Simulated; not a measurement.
# ScCl3 monolayer in a perpendicular field

Aim: how the ScCl3 monolayer screens a field along its normal, and what the field does to its bands. A positive field points along +c.

Calculated with an electronic-structure code; plane-wave DFT, PBE-D3(BJ), built-in PAW (set soft_1); PAW set soft_1.

### Step 1. The starting structure

The cell holds 8 atoms: 6 Cl and 2 Sc. Its edges and angles: a = 6.703 Å, b = 6.702 Å, c = 37.156 Å, α = 90.0°, β = 90.0°, γ = 120.0°. Vacuum lies along c.

### Step 2. Relaxing the slab

The starting cell is a guess, so the in-plane lattice and the atoms are relaxed first, with the slab cut off from its images along the normal.

The input, input.yaml:

```yaml
crystal:
  lattice:
    - [6.7025, 0.0, 0.0]
    - [-3.35125, 5.8045352689, 0.0]
    - [0.0, 0.0, 37.1563400016]
  atoms:
    - { symbol: Cl, position: [0.64, 0.0, 0.458871891] }
    - { symbol: Cl, position: [0.0, 0.64, 0.458871891] }
    - { symbol: Cl, position: [0.36, 0.36, 0.458871891] }
    - { symbol: Sc, position: [0.3333333333, 0.6666666667, 0.5] }
    - { symbol: Sc, position: [0.6666666667, 0.3333333333, 0.5] }
    - { symbol: Cl, position: [0.36, 0.0, 0.541128109] }
    - { symbol: Cl, position: [0.0, 0.36, 0.541128109] }
    - { symbol: Cl, position: [0.64, 0.64, 0.541128109] }
  periodic: [true, true, false]
kpoints:
  mp_grid: { grid: [6, 6, 1] }
hamiltonian:
  xc: pbe
  dispersion: d3bj
  pseudopotentials: { kind: paw, paw: { folder: soft_1 } }
scf:
  occupations: { method: fermi_dirac, width: 0.05 }
  convergence: { dr2_threshold: 1.0e-09 }
relax:
  f_tol: 0.004
  max_steps: 90
  cell: {}
output:
  write_potential: true
  write_density: true
  volumetric_format: npy
```

Launch:

```bash
$ dft run input.yaml --threads 2 --pin off --max-ram 3072MiB --backend cpu --events-out ev --progress --plain --runs-dir out
```

Numbers of over 12 decimals in the logs are rounded to 6 here.

Log:

```text
Warning: relax.cell: scf.convergence.dr2_threshold = 1e-9 eV is looser than the 4.69296250896e-10 eV advised for a relaxation that steers and ends on the stress (1e-10 eV for each atom of the cell: 8, times the square of relax.cell.stress_2d_tol = 0.05 N/m over 13.1 Å (the atoms' height at the walk's start and 5 Å past either face), 3.830e-2 GPa, over a crystal's default 0.05). What an SCF threshold leaves in a stress goes as its square root, and in the free energy as the threshold itself, and one threshold admits the most on a small cell: [figures from the program's tests cut] Set scf.convergence.dr2_threshold to 4.69296250896e-10 eV or tighter. [rest of the remark cut]
Engine: dft, x86_64-unknown-linux-gnu
Pseudopotentials: kind: paw
Pseudopotential: Cl, paw, valence charge 7, recommended cutoff 420 eV (normal), soft_1/Cl.paw
Pseudopotential: Sc, paw, valence charge 11, recommended cutoff 420 eV (normal), soft_1/Sc.paw
Functional definition: PBE
  parameter kappa = 0.804
  parameter beta = 0.066725
  exchange = pbe_x(kappa = kappa, mu = beta*pi^2/3)
  correlation = pbe_c(beta = beta)
Crystal: 8 atoms, lattice volume = 1445.564 Å³
Basis set: ecut = 420 eV, 28277 PW (Γ), exchange–correlation on 90×90×500 points (8 copies of the dense FFT grid, shifted against one another)
Bands: 40, of which v1, the nominal top of the filled ones, is band 32 counted from 1 (31 counted from 0)
Symmetry: 12 space group operations
Space group: P-31m (ITA 162), of the structure as read, at distance tolerance 1.1e-4 Å
k-points: 7 of 36
Non-local potential: Cl, projectors of the file, l = 0: 2, l = 1: 2, l = 2: 1
Non-local potential: Sc, projectors of the file, l = 0: 3, l = 1: 2, l = 2: 3, l = 3: 1
PAW form: soft (Blöchl's): semilocal exchange-correlation on the pseudo side does not see the compensation charge
PAW one-centre angular grid: Cl, 110 points (default); XC on 64 Gauss nodes
PAW one-centre angular grid: Sc, 590 points (default); XC on 64 Gauss nodes
Initial density: superposition of atomic densities (neutral atoms: chi_scale 0, normalization atom)
Initial wavefunctions: pseudopotential atomic-orbital guess
Functional: x = pbe(κ = 0.804, μ = 0.219515), c = pbe(β = 0.066725)
SCF iter   1: F=—  HF=-10767.918624 eV  |F-HF|=—  |Δ(HF+E_count)|=         —  Δρ=1.58e-2  dr2=6.85e0  ethr=3.10e-3  ⟨swp⟩=8.9  Hψ=1478  notcnv=0
preconditioner: auto → Resta (q_TF=auto, 1.623 Å⁻¹)  ε∞=1.5  [insulator: Δε(μ)=5.073 eV  Ē_g=9.628 eV  σ=0.050 eV  W_gap=1.00  n_scr=108 (ndim 8)  ℏωp=6.8 eV  f_vac=0.810  D(μ)=0.00/eV (n_scr^D=0)  ε∞_Penn≈1.5  vacuum switching on, ρ_ref=6.7e-3 e/Å³]
SCF iter   2: F=—  HF=-10766.462180 eV  |F-HF|=—  |Δ(HF+E_count)|=    1.46e0  Δρ=9.80e-3  dr2=2.44e0  ethr=3.10e-3  ⟨swp⟩=4.4  Hψ=756  notcnv=0  defer=14
SCF iter   3: F=—  HF=-10766.092763 eV  |F-HF|=—  |Δ(HF+E_count)|=   3.69e-1  Δρ=3.91e-3  dr2=3.17e-1  ethr=3.10e-3  ⟨swp⟩=3.9  Hψ=503  notcnv=0  defer=14
SCF iter   4: F=—  HF=-10766.067955 eV  |F-HF|=—  |Δ(HF+E_count)|=   2.48e-2  Δρ=1.38e-3  dr2=1.90e-2  ethr=4.95e-4  ⟨swp⟩=3.0  Hψ=546  notcnv=0  defer=14
SCF iter   5: F=—  HF=-10766.076962 eV  |F-HF|=—  |Δ(HF+E_count)|=   9.01e-3  Δρ=4.94e-4  dr2=3.82e-3  ethr=2.96e-5  ⟨swp⟩=2.6  Hψ=608  notcnv=0  defer=14
SCF iter   6: F=—  HF=-10766.077419 eV  |F-HF|=—  |Δ(HF+E_count)|=   4.56e-4  Δρ=1.95e-4  dr2=7.28e-4  ethr=5.96e-6  ⟨swp⟩=2.4  Hψ=565  notcnv=0  defer=14
SCF iter   7: F=—  HF=-10766.077251 eV  |F-HF|=—  |Δ(HF+E_count)|=   1.68e-4  Δρ=7.41e-5  dr2=1.09e-4  ethr=1.14e-6  ⟨swp⟩=2.7  Hψ=483  notcnv=0  defer=14
SCF iter   8: F=—  HF=-10766.077223 eV  |F-HF|=—  |Δ(HF+E_count)|=   2.74e-5  Δρ=6.02e-6  dr2=4.24e-7  ethr=1.70e-7  ⟨swp⟩=2.6  Hψ=470  notcnv=0  defer=14
SCF iter   9: F=—  HF=-10766.076976 eV  |F-HF|=—  |Δ(HF+E_count)|=   2.48e-4  Δρ=2.21e-6  dr2=1.07e-7  ethr=6.62e-10  ⟨swp⟩=4.0  Hψ=725  notcnv=0  defer=14
SCF iter  10: F=—  HF=-10766.076976 eV  |F-HF|=—  |Δ(HF+E_count)|=   6.56e-9  Δρ=7.29e-7  dr2=8.06e-9  ethr=1.67e-10  ⟨swp⟩=3.3  Hψ=502  notcnv=0  defer=14
SCF iter  11: F=-10766.076976 eV  HF=-10766.076976 eV  |F-HF|=1.86e-10  |Δ(HF+E_count)|=  9.68e-10  Δρ=1.74e-7  dr2=4.50e-10  ethr=1.56e-12  ⟨swp⟩=11.1  Hψ=2074  notcnv=0
SCF 1 converged in 11 iterations: F = -10766.076976 eV  dr2 = 4.50e-10
  greatest PAW one-centre occupation: 0.998 electrons in one spin orbital (limit 2), on the Sc atom at site 4 (counted from 0), in its partial waves of l = 0
relax step   1: F+E_penalty+E_count = -10766.07697561 eV  Δ(F+E_penalty+E_count) = +0.000e0 eV  max|allowed force component| = 1.025e0 eV/Å  Δτ_max = 0.0000 Å  P = -3.713 N/m  Ω = 1445.564 Å³  fix = [c, alpha, beta]  reactions: c -0.000 N/m  (11 SCF iters, accepted)
Crystal: 8 atoms, lattice volume = 1416.469 Å³
Basis set: ecut = 420 eV, 27641 PW (Γ), exchange–correlation on 90×90×500 points (8 copies of the dense FFT grid, shifted against one another)
Initial density: handed on by an earlier stage of this run
Initial wavefunctions: those handed on with the density
iter 1 solved again at ethr=1.80e-3 eV; its pass at ethr=3.10e-3 eV (dr2=1.15e0 eV) is discarded
SCF iter   1: F=—  HF=-10767.019868 eV  |F-HF|=—  |Δ(HF+E_count)|=         —  Δρ=5.40e-3  dr2=1.25e0  ethr=1.80e-3  ⟨swp⟩=1.6  Hψ=1706  notcnv=0
preconditioner: auto → Resta (q_TF=auto, 1.628 Å⁻¹)  ε∞=1.7  [insulator: Δε(μ)=3.472 eV  Ē_g=8.234 eV  σ=0.050 eV  W_gap=1.00  n_scr=108 (ndim 8)  ℏωp=6.8 eV  f_vac=0.826  D(μ)=0.00/eV (n_scr^D=0)  ε∞_Penn≈1.7  vacuum switching on, ρ_ref=4.9e-3 e/Å³]
SCF iter   2: F=—  HF=-10766.813245 eV  |F-HF|=—  |Δ(HF+E_count)|=   2.07e-1  Δρ=3.60e-3  dr2=3.33e-1  ethr=1.80e-3  ⟨swp⟩=4.4  Hψ=703  notcnv=0
SCF iter   3: F=—  HF=-10766.731317 eV  |F-HF|=—  |Δ(HF+E_count)|=   8.19e-2  Δρ=1.02e-3  dr2=1.12e-2  ethr=5.20e-4  ⟨swp⟩=3.4  Hψ=540  notcnv=0  defer=8
SCF iter   4: F=—  HF=-10766.728579 eV  |F-HF|=—  |Δ(HF+E_count)|=   2.74e-3  Δρ=2.61e-4  dr2=1.40e-3  ethr=1.75e-5  ⟨swp⟩=2.7  Hψ=665  notcnv=0  defer=14
SCF iter   5: F=—  HF=-10766.728445 eV  |F-HF|=—  |Δ(HF+E_count)|=   1.34e-4  Δρ=6.54e-5  dr2=3.45e-5  ethr=2.18e-6  ⟨swp⟩=2.6  Hψ=473  notcnv=0  defer=14
SCF iter   6: F=—  HF=-10766.728489 eV  |F-HF|=—  |Δ(HF+E_count)|=   4.36e-5  Δρ=1.70e-5  dr2=5.40e-6  ethr=5.38e-8  ⟨swp⟩=3.1  Hψ=550  notcnv=0  defer=14
SCF iter   7: F=—  HF=-10766.728261 eV  |F-HF|=—  |Δ(HF+E_count)|=   2.27e-4  Δρ=5.70e-6  dr2=5.53e-7  ethr=8.43e-9  ⟨swp⟩=3.1  Hψ=591  notcnv=0  defer=14
SCF iter   8: F=—  HF=-10766.728261 eV  |F-HF|=—  |Δ(HF+E_count)|=   5.27e-8  Δρ=1.13e-6  dr2=2.36e-8  ethr=8.65e-10  ⟨swp⟩=2.6  Hψ=550  notcnv=0  defer=14
[...]
SCF iter   7: F=—  HF=-10766.858538 eV  |F-HF|=—  |Δ(HF+E_count)|=   2.27e-4  Δρ=2.28e-6  dr2=8.00e-8  ethr=1.50e-9  ⟨swp⟩=3.4  Hψ=605  notcnv=0
SCF iter   8: F=—  HF=-10766.858538 eV  |F-HF|=—  |Δ(HF+E_count)|=   2.07e-8  Δρ=3.71e-7  dr2=2.38e-9  ethr=1.25e-10  ⟨swp⟩=2.6  Hψ=491  notcnv=0
SCF iter   9: F=-10766.858538 eV  HF=-10766.858538 eV  |F-HF|=1.46e-10  |Δ(HF+E_count)|=  5.46e-11  Δρ=7.84e-8  dr2=1.43e-10  ethr=1.56e-12  ⟨swp⟩=11.1  Hψ=2120  notcnv=0
SCF 3 converged in 9 iterations: F = -10766.858538 eV  dr2 = 1.43e-10
relax step   3: F+E_penalty+E_count = -10766.85853828 eV  Δ(F+E_penalty+E_count) = -1.303e-1 eV  max|allowed force component| = 3.960e-2 eV/Å  Δτ_max = 0.0741 Å  P = -0.871 N/m  Ω = 1374.516 Å³  energy of the carried Pulay correction = +2.187e-4 eV  fix = [c, alpha, beta]  reactions: c -0.000 N/m  (9 SCF iters, accepted)
[...]
relax step   4: F+E_penalty+E_count = -10766.89971817 eV  Δ(F+E_penalty+E_count) = -4.118e-2 eV  max|allowed force component| = 5.012e-2 eV/Å  Δτ_max = 0.0310 Å  P = -0.268 N/m  Ω = 1326.822 Å³  energy of the carried Pulay correction = +3.719e-4 eV  fix = [c, alpha, beta]  reactions: c -0.000 N/m  (8 SCF iters, accepted)
[...]
relax step   5: F+E_penalty+E_count = -10766.90695114 eV  Δ(F+E_penalty+E_count) = -7.233e-3 eV  max|allowed force component| = 1.849e-2 eV/Å  Δτ_max = 0.0292 Å  P = -0.062 N/m  Ω = 1309.987 Å³  energy of the carried Pulay correction = +4.272e-4 eV  fix = [c, alpha, beta]  reactions: c -0.000 N/m  (7 SCF iters, accepted)
[...]
relax step   6: F+E_penalty+E_count = -10766.90757027 eV  Δ(F+E_penalty+E_count) = -6.191e-4 eV  max|allowed force component| = 1.042e-3 eV/Å  Δτ_max = 0.0109 Å  P = -0.009 N/m  Ω = 1306.039 Å³  energy of the carried Pulay correction = +4.403e-4 eV  fix = [c, alpha, beta]  reactions: c -0.000 N/m  (7 SCF iters, accepted)
Initial wavefunctions: pseudopotential atomic-orbital guess (no wavefunctions were taken with the density)
iter 1 solved again at ethr=6.54e-7 eV; its pass at ethr=3.10e-3 eV (dr2=4.19e-4 eV) is discarded
SCF iter   1: F=—  HF=-10766.907421 eV  |F-HF|=—  |Δ(HF+E_count)|=         —  Δρ=1.54e-5  dr2=4.15e-7  ethr=6.54e-7  ⟨swp⟩=5.7  Hψ=2685  notcnv=0
eigensolver tolerance schedule: the retry pair's looser diagonalisation over-reported the residual by 1007.83 of it (diagonalisation noise at 0.27 of the residual, at the tolerance the schedule requests for it); recorded, not acted on — ethr = c·dr2/N_el stays at c = 1.0e-1
preconditioner: auto → Resta (q_TF=auto, 1.650 Å⁻¹)  ε∞=1.7  [insulator: Δε(μ)=3.867 eV  Ē_g=8.759 eV  σ=0.050 eV  W_gap=1.00  n_scr=108 (ndim 8)  ℏωp=7.1 eV  f_vac=0.820  D(μ)=0.00/eV (n_scr^D=0)  ε∞_Penn≈1.7  vacuum switching on, ρ_ref=5.6e-3 e/Å³]
SCF iter   2: F=—  HF=-10766.907145 eV  |F-HF|=—  |Δ(HF+E_count)|=   2.76e-4  Δρ=8.25e-6  dr2=2.36e-7  ethr=6.49e-10  ⟨swp⟩=4.0  Hψ=741  notcnv=0
SCF iter   3: F=—  HF=-10766.907145 eV  |F-HF|=—  |Δ(HF+E_count)|=   3.14e-7  Δρ=4.00e-6  dr2=9.65e-8  ethr=3.68e-10  ⟨swp⟩=3.0  Hψ=618  notcnv=0
SCF iter   4: F=—  HF=-10766.907146 eV  |F-HF|=—  |Δ(HF+E_count)|=   8.25e-8  Δρ=7.17e-7  dr2=4.70e-9  ethr=1.51e-10  ⟨swp⟩=2.9  Hψ=560  notcnv=0
SCF iter   5: F=—  HF=-10766.907146 eV  |F-HF|=—  |Δ(HF+E_count)|=  5.40e-10  Δρ=2.39e-7  dr2=1.10e-9  ethr=7.35e-12  ⟨swp⟩=2.4  Hψ=538  notcnv=0
SCF iter   6: F=-10766.907146 eV  HF=-10766.907146 eV  |F-HF|=2.73e-11  |Δ(HF+E_count)|=  3.64e-12  Δρ=5.39e-8  dr2=1.15e-11  ethr=1.56e-12  ⟨swp⟩=14.9  Hψ=2098  notcnv=0
SCF 7 converged in 6 iterations: F = -10766.907146 eV  dr2 = 1.15e-11
relax step   7: F+E_penalty+E_count = -10766.90714551 eV  Δ(F+E_penalty+E_count) = +4.248e-4 eV  max|allowed force component| = 9.608e-4 eV/Å  Δτ_max = 0.0000 Å  P = -0.009 N/m  Ω = 1306.039 Å³  fix = [c, alpha, beta]  reactions: c -0.000 N/m  stress off target by 9.15e-3 N/m on what of the cell is left free  SCF on the basis re-selected at this cell (its energy is not comparable with the rows above)  (6 SCF iters)
basis re-selected at this cell: Δ(F+E_penalty+E_count) = +4.248e-4 eV, ΔP = -0.000 N/m vs the last step (what re-selecting the basis moved, of the pressure what is left beyond the Pulay correction that the steps carried, after the strain that the cell walked since its last selection, with what the two solves' SCF thresholds leave and, on support functions, any second-order correction that the steps lacked; it is no m [...]
WARN: The output density's exchange-correlation potential varies sharply where the density is thin. Do not read a vacuum level from v_tot or v_xc, or from such a field of the output density. On a cell that repeats whose density bears no net charge and no dipole along the vacuum's axis use v_es (v_loc + v_h of the components); under efield.dipole_correction with no amplitude use v_es + v_field, which holds any externa [...]
SCF converged after 6 iterations
Free energy (F): -10766.907146 eV
Harris-Foulkes:  -10766.907146 eV  (|F-HF|=2.73e-11)
Internal energy: -10766.907146 eV  (E = F + TS)
E sigma→0 (E₀):  -10766.907146 eV
Fermi energy:    -6.230388 eV
--- Per-component energies (eV) ---
  E_band       = -1231.245088
  E_kinetic    = 1328.843148
  E_local      = -86364.745269  (includes V_loc(G=0)·N_el)
  E_nonlocal   = 467.231203
  E_hartree    = 42304.086805
  E_xc         = -818.290934
  E_vxc        = -912.111860  (∫ρ·V_xc dr)
  E_paw        = -5933.490458  (= ΣΔE_a)
  E_vpaw       = -358.636592  (= ΣTr[D̂ρ^β])
  E_aug_tail   = 0.000762  (compensation charges beyond the density's cutoff)
  E_ewald      = 38250.678563
  E_disp       = -1.220966  (pairwise vdW)
  E_smearing   = -0.000000  (= −TS)
  E_closure    = 0.000000  (closes the sum)
  Σ components = -10766.907146   (vs F -10766.907146, Δ=0.00e0)
--- Forces (eV/Å), atoms counted from 1 ---
  atom   1  Cl     0.00047879     0.00000000     0.00096080
  atom   2  Cl    -0.00023939     0.00041464     0.00096080
  atom   3  Cl    -0.00023939    -0.00041464     0.00096080
  atom   4  Sc     0.00000000    -0.00000000    -0.00000000
  atom   5  Sc     0.00000000     0.00000000     0.00000000
  atom   6  Cl    -0.00047879    -0.00000000    -0.00096080
  atom   7  Cl     0.00023939    -0.00041464    -0.00096080
  atom   8  Cl     0.00023939     0.00041464    -0.00096080
  max |Σ_I F_I| component: 2.60e-18 eV/Å
--- 2D stress c σ (N/m, compression-positive) ---
       -0.009146      -0.000000       0.000000
       -0.000000      -0.009146      -0.000000
        0.000000      -0.000000      -0.000000
  P = ½ c Tr σ = -0.0091 N/m
--- Band table (eV; the first three rows and the last of 7) ---
  k-point 0: bands = [... 28 lower, -8.3255, -8.3255, -8.1596, -8.1596, -3.9640, -3.9640, -3.9407, -3.8895, ... 4 higher]
  k-point 1: bands = [... 28 lower, -8.4145, -8.3462, -8.2993, -8.2027, -4.0753, -4.0263, -3.9499, -3.7432, ... 4 higher]
  k-point 2: bands = [... 28 lower, -8.6120, -8.4107, -8.2645, -8.2052, -4.2021, -4.1716, -3.9197, -3.7905, ... 4 higher]
  k-point 6: bands = [... 28 lower, -8.5655, -8.4597, -8.3063, -8.3063, -4.2758, -4.2758, -3.9958, -3.7717, ... 4 higher]
--- Relaxed structure (6 steps of the walk, 6 accepted, 1 SCFs on fresh bases) ---
  F+E_penalty+E_count = -10766.90714551 eV   max|allowed force component| = 9.608e-4 eV/Å   (the final SCF, on the basis selected at the relaxed cell)
  cell:  # Å, volume = 1306.0390 Å³
    - [6.370834, 0.0, 0]
    - [-3.185417, 5.517304, 0]
    - [0, 0, 37.1563400016]
  atoms:
    - { symbol: Cl, position: [0.641179, -8.931788863698348e-19, 0.461696] }
    - { symbol: Cl, position: [-1.1102230246251565e-16, 0.641179, 0.461696] }
    - { symbol: Cl, position: [0.358821, 0.358821, 0.461696] }
    - { symbol: Sc, position: [0.333333, 0.666667, 0.5] }
    - { symbol: Sc, position: [0.666667, 0.333333, 0.5] }
    - { symbol: Cl, position: [0.358821, 4.448940378110414e-19, 0.538304] }
    - { symbol: Cl, position: [5.551115123125783e-17, 0.358821, 0.538304] }
    - { symbol: Cl, position: [0.641179, 0.641179, 0.538304] }
```

It took 56 s on 2 threads of Intel Xeon 6975P-C (Granite Rapids), shared host; peak memory 1.5 GiB.

Step by step:

| step | energy less that of the first step (eV) | largest force component (eV/Å) | volume (Å³) |
| --- | --- | --- | --- |
| 1 | 0.0000 | 1.0248 | 1445.56 |
| 2 | -0.6513 | 0.3841 | 1416.47 |
| 3 | -0.7816 | 0.0396 | 1374.52 |
| 4 | -0.8227 | 0.0501 | 1326.82 |
| 5 | -0.8300 | 0.0185 | 1309.99 |
| 6 | -0.8306 | 0.0010 | 1306.04 |
| 7* | -0.8302 | 0.0010 | 1306.04 |

Relaxation steps marked * repeat the geometry before them on a plane-wave basis chosen anew for their cell, so energy and pressure can jump there.

The run keeps the 12 symmetry operations that it works with, so distortions that break them were not tested.

| cell as run | before | after | change |
| --- | --- | --- | --- |
| a (Å) | 6.703 | 6.371 | -4.9 % |
| b (Å) | 6.702 | 6.371 | -4.9 % |

The atoms that moved most (Å, along periodic axes as changes of fractional coordinates times the final cell, across vacuum about the mean position):

| atom | dx | dy | dz | length |
| --- | --- | --- | --- | --- |
| Cl1 | 0.008 | 0.000 | 0.105 | 0.105 |
| Cl2 | -0.004 | 0.007 | 0.105 | 0.105 |
| Cl3 | -0.004 | -0.007 | 0.105 | 0.105 |
| Cl8 | 0.004 | 0.007 | -0.105 | 0.105 |
| Cl6 | -0.008 | 0.000 | -0.105 | 0.105 |
| Cl7 | 0.004 | -0.007 | -0.105 | 0.105 |

Numbers from this step:

* gap on the k-mesh: 3.867 eV

The lattice constant a goes from 6.703 to 6.371 Å.

(Part 1 of 2 ends here.)

[Logs are printed without paths, hosts, clocks, repeated set-up lines and the standing remarks that a program may print on its own settings, such as how far it seeks lower states.]

[Hosts, paths, dates, database ids (printed as entryN), source tags and the programs' standing remarks are cut or masked in the printed files.]

[Maps of the electrostatic potential energy from the program leave out the sawtooth potential of an applied field or a dipole correction, so their vacuum need not be flat; planar profiles and work functions include it.]
